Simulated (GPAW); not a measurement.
# 1T-PtSSe monolayer: simulated STM images

Aim: Tersoff-Hamann images of 1T-PtSSe monolayer at several biases.

Calculated with GPAW 26.7.0; GPAW, PAW setups; layer in a repeated cell with vacuum, relaxation of atoms and in-plane cell, in the first sound run; inputs show where later runs differ.

### Step 1. The starting structure

The cell holds 3 atoms: 1 Se, 1 Pt and 1 S. Its edges and angles: a = 3.660 Å, b = 3.660 Å, c = 18.122 Å, α = 90.0°, β = 90.0°, γ = 120.0°. Vacuum lies along c.

### Step 2. Relaxation

The atoms are relaxed first, since the surface dipole, and with it the work function, follows the positions of the outer layers.

File run.py:

```python
import json
import numpy as np
from ase import Atoms
from ase.filters import FrechetCellFilter
from ase.optimize import BFGS
from gpaw import GPAW, PW

slab = Atoms(
    ['Se', 'Pt', 'S'],
    positions=[
        [1.83000, 1.05655, 8.00000],
        [0.00000, 0.00000, 9.22798],
        [-0.00000, 2.11310, 10.12241]],
    cell=[[3.66, 0.0, 0.0], [-1.83, 3.16965, 0.0], [0.0, 0.0, 18.1224]],
    pbc=[True, True, True])

slab.calc = GPAW(mode=PW(600), xc='PBE', kpts={'size': (9, 9, 1), 'gamma': True},
                 occupations={'name': 'fermi-dirac', 'width': 0.05}, nbands='160%',
                 convergence={'density': 1e-05}, maxiter=200,
                 symmetry={'tolerance': 1e-3}, txt='slab.txt')
result = {}
# The in-plane cell is free; stress needs a cell that repeats along all three vectors
path = []
opt = BFGS(FrechetCellFilter(slab, mask=[1, 1, 0, 0, 0, 1]), maxstep=0.2)
opt.attach(lambda: path.append((slab.get_potential_energy(), slab.positions.tolist(), slab.get_forces().tolist())))
result['relaxed'] = bool(opt.run(fmax=0.02, steps=45))
result['path'] = path
result['cell'] = slab.cell.tolist()
print('in-plane lattice', slab.cell.cellpar().round(4)[[0, 1, 5]])
energy = slab.get_potential_energy()
fermi = slab.calc.get_fermi_level()
v = slab.calc.get_electrostatic_potential().mean((0, 1)) - fermi
n = slab.calc.get_pseudo_density().mean((0, 1))
L = slab.cell[2, 2]
z = np.arange(len(v)) * L / len(v)
low, high = slab.positions[:, 2].min(), slab.positions[:, 2].max()
below, above = np.interp([low - 5.8, high + 5.8], z, v)
slopes = [np.interp(x, z, np.gradient(v, z)) for x in (low - 5.8, high + 5.8)]
eps = np.array([[slab.calc.get_eigenvalues(k, s) for k in range(len(slab.calc.get_ibz_k_points()))]
                for s in range(slab.calc.get_number_of_spins())]) - fermi
top, bottom = eps[eps < 0].max(), eps[eps > 0].min()
dipole = slab.get_dipole_moment()[2]
print(f'energy {energy:.4f} eV, Fermi level {fermi:.4f} eV, dipole {dipole:.5f} e A')
print(f'potential 5.8 A off the faces, from the Fermi level: lower {below:.4f} eV, upper {above:.4f} eV')
print(f'slope of the potential there: lower {slopes[0]:.5f}, upper {slopes[1]:.5f} eV/A')
print(f'nearest levels on the mesh: {top:.4f} and {bottom:.4f} eV')
print('magnetic moment', round(slab.get_magnetic_moment(), 3))
result.update(energy=energy, fermi=fermi, dipole=dipole, below=below, above=above, slopes=slopes, edges=[top, bottom],
              z=z.tolist(), v=v.tolist(), n=n.tolist(), positions=slab.positions.tolist(),
              forces=slab.get_forces(apply_constraint=False).tolist(), moments=slab.get_magnetic_moments().tolist())
json.dump(result, open('result.json', 'w'))
```

Launch:

```console
> OMP_NUM_THREADS=1 OPENBLAS_NUM_THREADS=1 python run.py
```

Log:

```text
Step          Energy          fmax
BFGS:    0      -14.430421        3.639005
BFGS:    1      -14.772911        2.383981
BFGS:    2      -15.011915        0.612218
BFGS:    3      -15.028139        0.397847
BFGS:    4      -15.042241        0.475521
BFGS:    5      -15.061831        0.485872
BFGS:    6      -15.078473        0.327526
BFGS:    7      -15.085651        0.128054
BFGS:    8      -15.086668        0.056568
BFGS:    9      -15.086775        0.034894
BFGS:   10      -15.086807        0.010488
in-plane lattice [  3.66   3.66 120.  ]
energy -15.0868 eV, Fermi level -1.6747 eV, dipole -0.06305 e A
potential 5.8 A off the faces, from the Fermi level: lower 5.1199 eV, upper 5.3361 eV
slope of the potential there: lower -0.05435, upper -0.05433 eV/A
nearest levels on the mesh: -0.7598 and 0.7286 eV
magnetic moment 0.0
```

Wall time 7.2 min (1 thread of Arm Neoverse V2, shared host); peak memory 0.35 GiB.

Numbers from this step:

```yaml
dipole_along_the_normal: -0.06305 e·Å
levels_nearest_the_fermi_level_on_the_mesh: -0.7598, 0.7286 eV from the Fermi level
```

The electrostatic potential energy of an electron (without an applied field's), less the Fermi level, planar mean by z:

```tsv
z (Å)	electrostatic potential energy of an electron (without an applied field's), less the Fermi level, planar mean (eV)
0.0	5.23
0.5	5.20
1.0	5.18
1.5	5.15
2.0	5.12
2.5	5.09
3.0	5.07
3.5	5.04
4.0	5.01
4.5	4.98
5.0	4.95
5.5	4.88
6.0	4.69
6.5	3.96
7.0	0.931
7.5	-9.67
8.0	-14.8
8.5	-7.84
9.0	-14.3
9.5	-11.7
10.0	-9.53
10.5	-12.1
11.0	0.132
11.5	4.38
12.0	5.30
12.5	5.48
13.0	5.49
13.5	5.48
14.0	5.45
14.5	5.43
15.0	5.40
15.5	5.37
16.0	5.35
16.5	5.32
17.0	5.29
17.5	5.26
18.0	5.24
```

Table of pseudo valence density, planar mean by z:

z (Å), pseudo valence density, planar mean (e/Å³) and a bar:
```
      4.5       0.00 
      5.0       0.00 
      5.5       0.00 
      6.0       0.01 
      6.5       0.04 #
      7.0       0.17 ####
      7.5       0.30 #######
      8.0       0.31 #######
      8.5       0.57 #############
      9.0       1.30 ##############################
      9.5       0.98 #######################
     10.0       0.51 ############
     10.5       0.33 ########
     11.0       0.23 #####
     11.5       0.06 #
     12.0       0.01 
     12.5       0.00 
     13.0       0.00 
     13.5       0.00 
     14.0       0.00
```

The relaxation lowered the energy of the cell by 0.656 eV (energies extrapolated to zero smearing; the optimiser's log prints free energies). The largest force left on a free atom is 0.010 eV/Å.

### Step 3. Plane waves, PBE

With the geometry fixed, the planar mean of the potential gives the vacuum level on each side.

This step: GPAW, PAW setups; slab in vacuum (GPAW 26.7.0).

The cell differs from the one that the last finished run ended in (c 18.122 → 18.545 Å).

File run.py:

```python
import json
import numpy as np
from ase import Atoms
from ase.dft.stm import STM
from gpaw import GPAW, PW

slab = Atoms(
    ['Se', 'Pt', 'S'],
    positions=[
        [1.83001, 1.05656, 8.00000],
        [-0.00000, 0.00000, 9.33855],
        [-0.00000, 2.11311, 10.54500]],
    cell=[[3.66002, 0.0, 0.0], [-1.83001, 3.16967, 0.0], [0.0, 0.0, 18.545]],
    pbc=[True, True, False])

slab.calc = GPAW(mode=PW(400), xc='PBE', kpts={'size': (9, 9, 1), 'gamma': True},
                 occupations={'name': 'fermi-dirac', 'width': 0.05}, nbands='160%',
                 convergence={'density': 1e-05}, maxiter=200,
                 poissonsolver={'dipolelayer': 'xy'},
                 symmetry={'tolerance': 1e-3}, txt='slab.txt')
result = {}
energy = slab.get_potential_energy()
fermi = slab.calc.get_fermi_level()
v = slab.calc.get_electrostatic_potential().mean((0, 1)) - fermi
n = slab.calc.get_pseudo_density().mean((0, 1))
L = slab.cell[2, 2]
z = np.arange(len(v)) * L / len(v)
low, high = slab.positions[:, 2].min(), slab.positions[:, 2].max()
below, above = np.interp([low - 5.8, high + 5.8], z, v)
slopes = [np.interp(x, z, np.gradient(v, z)) for x in (low - 5.8, high + 5.8)]
eps = np.array([[slab.calc.get_eigenvalues(k, s) for k in range(len(slab.calc.get_ibz_k_points()))]
                for s in range(slab.calc.get_number_of_spins())]) - fermi
top, bottom = eps[eps < 0].max(), eps[eps > 0].min()
dipole = slab.get_dipole_moment()[2]
print(f'energy {energy:.4f} eV, Fermi level {fermi:.4f} eV, dipole {dipole:.5f} e A')
print(f'potential 5.8 A off the faces, from the Fermi level: lower {below:.4f} eV, upper {above:.4f} eV')
print(f'slope of the potential there: lower {slopes[0]:.5f}, upper {slopes[1]:.5f} eV/A')
print(f'nearest levels on the mesh: {top:.4f} and {bottom:.4f} eV')
print('magnetic moment', round(slab.get_magnetic_moment(), 3))
result.update(energy=energy, fermi=fermi, dipole=dipole, below=below, above=above, slopes=slopes, edges=[top, bottom],
              z=z.tolist(), v=v.tolist(), n=n.tolist(), positions=slab.positions.tolist(),
              forces=slab.get_forces(apply_constraint=False).tolist(), moments=slab.get_magnetic_moments().tolist())

# Images need the states of the whole zone, up to time reversal
slab.calc = slab.calc.fixed_density(symmetry={'point_group': False}, txt='states.txt', nbands='250%',
                                    convergence={'bands': 'CBM+1.3'})
stm = STM(slab)
result['stm'] = []
for bias in [-1.0, 1.0]:
    height = high + 4.0
    current = stm.get_averaged_current(bias, height)
    x, y, h = stm.scan(bias, current)
    i, f = divmod(height / L * stm.ldos.shape[2], 1)
    I = abs((1 - f) * stm.ldos[:, :, int(i)] + f * stm.ldos[:, :, int(i) + 1])
    print(f'bias {bias} V: mean current at 4.0 A {current:.4e}, corrugation {np.ptp(h):.4f} A')
    result['stm'].append(dict(bias=bias, current=current, h=(h - high).tolist(), I=I.tolist()))
json.dump(result, open('result.json', 'w'))
```

Log:

```text
energy -15.0305 eV, Fermi level -1.7577 eV, dipole -0.04685 e A
potential 5.8 A off the faces, from the Fermi level: lower 4.8651 eV, upper 5.5981 eV
slope of the potential there: lower -0.00008, upper -0.00004 eV/A
nearest levels on the mesh: -0.7572 and 0.7273 eV
magnetic moment 0.0
bias -1.0 V: mean current at 4.0 A 3.6503e-06, corrugation 0.1510 A
bias 1.0 V: mean current at 4.0 A 2.8997e-06, corrugation 0.1168 A
```

The job ended after 99 s (1 thread; peak memory 0.35 GiB).

Numbers from this step:

- dipole along the normal: -0.04685 e·Å
- levels nearest the Fermi level on the mesh: -0.7572, 0.7273 eV from the Fermi level
- upper work function: 5.598 eV
- lower work function: 4.865 eV
- corrugation -1: 0.1510 Å
- corrugation 1: 0.1168 Å
- upper ionisation energy: 6.355 eV

Table of electrostatic potential energy of an electron (without an applied field's), less the Fermi level, planar mean by z:

```tsv
z (Å)	electrostatic potential energy of an electron (without an applied field's), less the Fermi level, planar mean (eV)
0.0	5.23
0.5	4.86
1.0	4.87
1.5	4.87
2.0	4.87
2.5	4.87
3.0	4.87
3.5	4.87
4.0	4.86
4.5	4.86
5.0	4.86
5.5	4.83
6.0	4.73
6.5	4.31
7.0	2.50
7.5	-4.69
8.0	-16.5
8.5	-8.63
9.0	-11.6
9.5	-14.3
10.0	-8.37
10.5	-14.1
11.0	-3.37
11.5	3.52
12.0	5.15
12.5	5.50
13.0	5.58
13.5	5.59
14.0	5.60
14.5	5.60
15.0	5.60
15.5	5.60
16.0	5.60
16.5	5.60
17.0	5.60
17.5	5.60
18.0	5.60
```

Table of pseudo valence density, planar mean by z:

z (Å), pseudo valence density, planar mean (e/Å³) and a bar from the least value:
```
     0.00       0.00 
     0.41       0.00 
     1.03       0.00 
     1.44       0.00 
     2.06       0.00 
     2.47       0.00 
     2.88       0.00 
     3.50       0.00 
     3.92       0.00 
     4.53       0.00 
     4.95       0.00 
     5.36       0.00 
     5.98       0.01 
     6.39       0.02 
     7.01       0.11 ##
     7.42       0.27 ######
     7.83       0.24 #####
     8.45       0.49 ###########
     8.86       0.72 ################
     9.48       1.36 ##############################
     9.89       0.66 ###############
    10.51       0.35 ########
    10.92       0.32 #######
    11.33       0.16 ####
    11.95       0.03 #
    12.36       0.01 
    12.98       0.00 
    13.39       0.00 
    13.81       0.00 
    14.42       0.00 
    14.84       0.00 
    15.45       0.00 
    15.87       0.00 
    16.28       0.00 
    16.90       0.00 
    17.31       0.00 
    17.93       0.00 
    18.34       0.00
```

Tip height over the top atom over a1 and a2. Sample bias -1 V, constant current at the mean current 4.0 Å over the top atom.

Ten even steps from '_' (3.93 Å) to '@' (4.08 Å):
```
______::--++**########**++--::______
____::--==**##%%%%%%##**==--::______
..::--==**%%%%@@@@%%%%**==--::..____
::--==**%%@@@@@@@@@@%%**==--::..__..
--++**%%@@@@@@@@@@@@%%**++--::....::
==**##%%@@@@@@@@@@%%##**==--......--
++##%%@@@@@@@@@@@@%%##++==::....::==
**##%%@@@@@@@@@@%%##**==--......--==
**##%%%%@@@@%%%%##**==--::....::--==
**####%%%%%%####**==--::::..::::--==
++************++==--::::::::::::--==
==++======++====--::::::::::::::--==
--------------::......::::......::--
::::::::::::........::::::........::
..____............::::::::..........
__________....::----------::....____
________..::--============--::..____
______..::--==++******++==--::..____
```
Columns: a1 from 0 to 0.944; rows upwards: a2 from 0 to 0.944.

Local density of states summed over the bias window over a1 and a2. Sample bias -1 V, constant height 4.0 Å over the top atom.

Ten even steps from '_' (3.01 × 1e-6 arbitrary) to '@' (4.87 × 1e-6 arbitrary):
```
______..::--==++++++++==--::..______
____..::--++**######**++--::..______
....::--==**##%%%%##**==--::....____
..::--==**%%@@@@@@%%**==--::........
::--++**%%@@@@@@@@%%**++--::........
--==**##@@@@@@@@@@##**==--::......::
==++##%%@@@@@@@@%%##++==::........::
==++##%%@@@@@@%%##++==--::......::--
==++####%%%%####++==--::........::--
==++**********++==--::::......::::--
====++====++====--::::........::::--
--------------::::..............::::
::::::::::::::....................::
....................................
..____..............::::............
________........::::::::::........__
________....::::--------::::....____
______....::--==========--::....____
```
Columns: a1 from 0 to 0.944; rows upwards: a2 from 0 to 0.944.

Tip height over the top atom over a1 and a2. Sample bias 1 V, constant current at the mean current 4.0 Å over the top atom.

Values in Å, 12 rows by 16 columns, each cell a mean:
```
3.94 3.94 3.95 3.98 4.00 4.01 4.02 4.02 4.02 4.02 4.01 3.99 3.97 3.95 3.94 3.94
3.95 3.96 3.98 4.00 4.02 4.03 4.03 4.03 4.03 4.03 4.01 3.99 3.97 3.95 3.95 3.95
3.98 3.99 4.01 4.03 4.03 4.04 4.05 4.04 4.03 4.03 4.01 3.99 3.98 3.97 3.97 3.97
3.99 4.01 4.03 4.03 4.04 4.05 4.05 4.04 4.03 4.02 4.01 3.99 3.98 3.98 3.98 3.98
4.01 4.02 4.03 4.04 4.05 4.05 4.04 4.03 4.03 4.02 4.00 3.99 4.00 4.00 3.99 3.99
4.02 4.02 4.03 4.04 4.04 4.04 4.03 4.03 4.02 4.01 4.00 4.00 4.01 4.00 4.00 4.01
4.01 4.02 4.02 4.03 4.03 4.02 4.02 4.01 4.01 4.01 4.00 4.00 4.00 4.00 4.01 4.01
4.00 4.00 4.01 4.01 4.01 4.00 4.00 4.00 4.00 4.00 4.00 4.00 4.00 4.00 4.00 3.99
3.98 3.97 3.97 3.97 3.98 3.98 3.99 4.00 4.01 4.00 4.00 4.00 4.01 4.00 3.99 3.98
3.96 3.95 3.95 3.96 3.97 3.98 3.99 4.00 4.00 4.00 4.00 4.00 4.00 3.99 3.98 3.97
3.94 3.94 3.94 3.96 3.97 3.98 3.99 4.00 4.01 4.01 4.00 3.99 3.98 3.98 3.96 3.95
3.94 3.94 3.94 3.96 3.98 3.99 4.00 4.01 4.02 4.01 4.00 3.99 3.98 3.96 3.95 3.94
```
Columns: a1 from 0 to 0.944; rows upwards: a2 from 0 to 0.944.

Local density of states summed over the bias window over a1 and a2. Sample bias 1 V, constant height 4.0 Å over the top atom.

Values in units of 1e-6 arbitrary, 12 rows by 16 columns, each cell a mean:
```
2.5 2.5 2.6 2.7 2.9 3.0 3.1 3.1 3.1 3.1 3.0 2.8 2.7 2.6 2.5 2.5
2.6 2.6 2.8 2.9 3.1 3.1 3.2 3.2 3.2 3.1 3.0 2.8 2.7 2.6 2.6 2.6
2.7 2.8 3.0 3.1 3.2 3.3 3.3 3.3 3.2 3.1 3.0 2.8 2.7 2.7 2.7 2.7
2.8 3.0 3.1 3.2 3.3 3.3 3.3 3.3 3.2 3.1 2.9 2.8 2.8 2.8 2.8 2.8
3.0 3.1 3.2 3.2 3.3 3.3 3.3 3.2 3.1 3.0 2.9 2.8 2.9 2.9 2.8 2.9
3.0 3.1 3.2 3.2 3.2 3.2 3.2 3.1 3.1 3.0 2.9 2.9 2.9 2.9 2.9 3.0
3.0 3.0 3.1 3.1 3.1 3.1 3.0 3.0 3.0 2.9 2.9 2.9 2.9 2.9 2.9 3.0
2.9 2.9 3.0 3.0 2.9 2.9 2.9 2.9 2.9 2.9 2.9 2.9 2.9 2.9 2.9 2.9
2.8 2.7 2.7 2.7 2.8 2.8 2.8 2.9 2.9 2.9 2.9 2.9 2.9 2.9 2.8 2.8
2.6 2.6 2.6 2.6 2.7 2.8 2.9 2.9 2.9 2.9 2.9 2.9 2.9 2.9 2.8 2.7
2.5 2.5 2.5 2.6 2.7 2.8 2.8 2.9 2.9 3.0 2.9 2.8 2.8 2.8 2.7 2.6
2.5 2.5 2.5 2.6 2.7 2.8 2.9 3.0 3.0 3.0 2.9 2.8 2.7 2.7 2.6 2.5
```
Columns: a1 from 0 to 0.944; rows upwards: a2 from 0 to 0.944.

The layer is gapped, so the Fermi level lies somewhere inside the gap, set by smearing and numerics, and these work functions are no property of the material; the band edges below the vacuum level are. The potential is flat to 8.2e-5 eV/Å where it is read, so the vacuum is wide enough.

### Step 4. Summary of results

```json
{
  "work function, upper and lower face (Fermi level placed in the gap by the smearing)": "5.598 and 4.865 eV",
  "ionisation energy from the upper face (highest filled level on the mesh)": "6.36 eV",
  "electron affinity from the upper face (lowest empty Kohn-Sham level on the mesh)": "4.87 eV",
  "dipole along the normal": "-0.0469 e Å",
  "corrugation at -1 V": "0.151 Å",
  "corrugation at 1 V": "0.117 Å"
}
```

In words: The corrugation at constant current is largest at -1 V, where the tip height varies by 0.15 Å over the cell. Negative sample bias images filled states, positive bias empty ones. The two faces differ by 0.73 eV, the step that the slab's dipole makes (e p/(ε0 A) gives 0.73 eV), so the dipole layer is needed. The levels nearest the Fermi level on the mesh lie 1.48 eV apart, so the slab is gapped there: the smearing puts the Fermi level inside the gap, and from either face the ionisation energy is the work function plus 0.76 eV. Both are Kohn-Sham levels on the mesh, and semilocal gaps are too small, so the affinity tends to come out too large and the ionisation energy too small. The images are of Tersoff-Hamann type: an s-wave tip, no tip-sample forces, heights closer than in a microscope. With elements this heavy, spin-orbit coupling can move band edges by tenths of an eV. The relaxation of atoms and cell ran in a fully periodic cell without the dipole layer, so the atoms of this polar layer felt a small spurious field. Biases count from a Fermi level whose place in the gap is arbitrary, so only their reach past the band edges has a meaning. The layer's cell and atoms come from the relaxation; spin-orbit coupling and temperature are left out.

[Logs are printed without paths, hosts, clocks, repeated set-up lines and the standing remarks that a program may print on its own settings, such as how far it seeks lower states.]

[Hosts, paths, dates, database ids (printed as entryN), source tags and the programs' standing remarks are cut or masked in the printed files.]
